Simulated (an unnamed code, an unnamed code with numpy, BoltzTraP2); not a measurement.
Computed results, one entry a study.

```
! title: Ba2TeSe (invented, CuAu-ordered zincblende type): polar coupling, polarons and model mobilities
! method: DFT PBE, scalar-relativistic, plane waves, PAW
! program: the unnamed code and the unnamed code with numpy post-processing
! settings of one run: cutoff 420 eV, 6×6×4 k-mesh, fixed occupations
! cost: 3 runs, 5.9 min in all on 2 threads of Intel Xeon Platinum 8488C (Sapphire Rapids), shared host (the runs of this entry)
! notes: The structure was built from a prototype and need not be the compound’s stable phase. The continuum model cannot tell whether a carrier traps itself on a few atoms, as holes do in many halides and oxides. Two models stand side by side: the polaron model dresses the carrier and counts polar modes alone, while the relaxation-time model keeps the bare mass and adds acoustic and impurity scattering, so their mobilities need not agree. Hellwarth’s formula also reads low where kT is well under the phonon energy, by about 3kT/2ħω. These are closed-form models on parabolic, isotropic bands, good for trends. [rest of the remark cut]
! electron polaron: α = 1.75, binding 33.4 meV, Hellwarth mobility (polar modes) 44.7 cm²/Vs at 300 K
! hole polaron: α = 5.64, binding 116 meV, Hellwarth mobility (polar modes) 0.619 cm²/Vs at 300 K
! electron mobility, model, 300 K, 1e17 cm⁻³: 58.2 cm²/Vs
CELL_PARAMETERS angstrom
5.35229 0.00000 0.00000
0.00000 5.35229 0.00000
0.00000 0.00000 7.56090
ATOMIC_POSITIONS crystal
Se 0.00000 0.00000 0.00000
Te 0.50000 0.50000 0.50000
Ba 0.00000 0.50000 0.22950
Ba 0.50000 0.00000 0.77050
```

[Launcher and loader lines and one remark on files are left out of these logs.]

[Logs are printed without paths, hosts, clocks, repeated set-up lines and the standing remarks that a program may print on its own settings, such as how far it seeks lower states.]

[Hosts, paths, dates, database ids (printed as entryN), source tags and the programs' standing remarks are cut or masked in the printed files.]
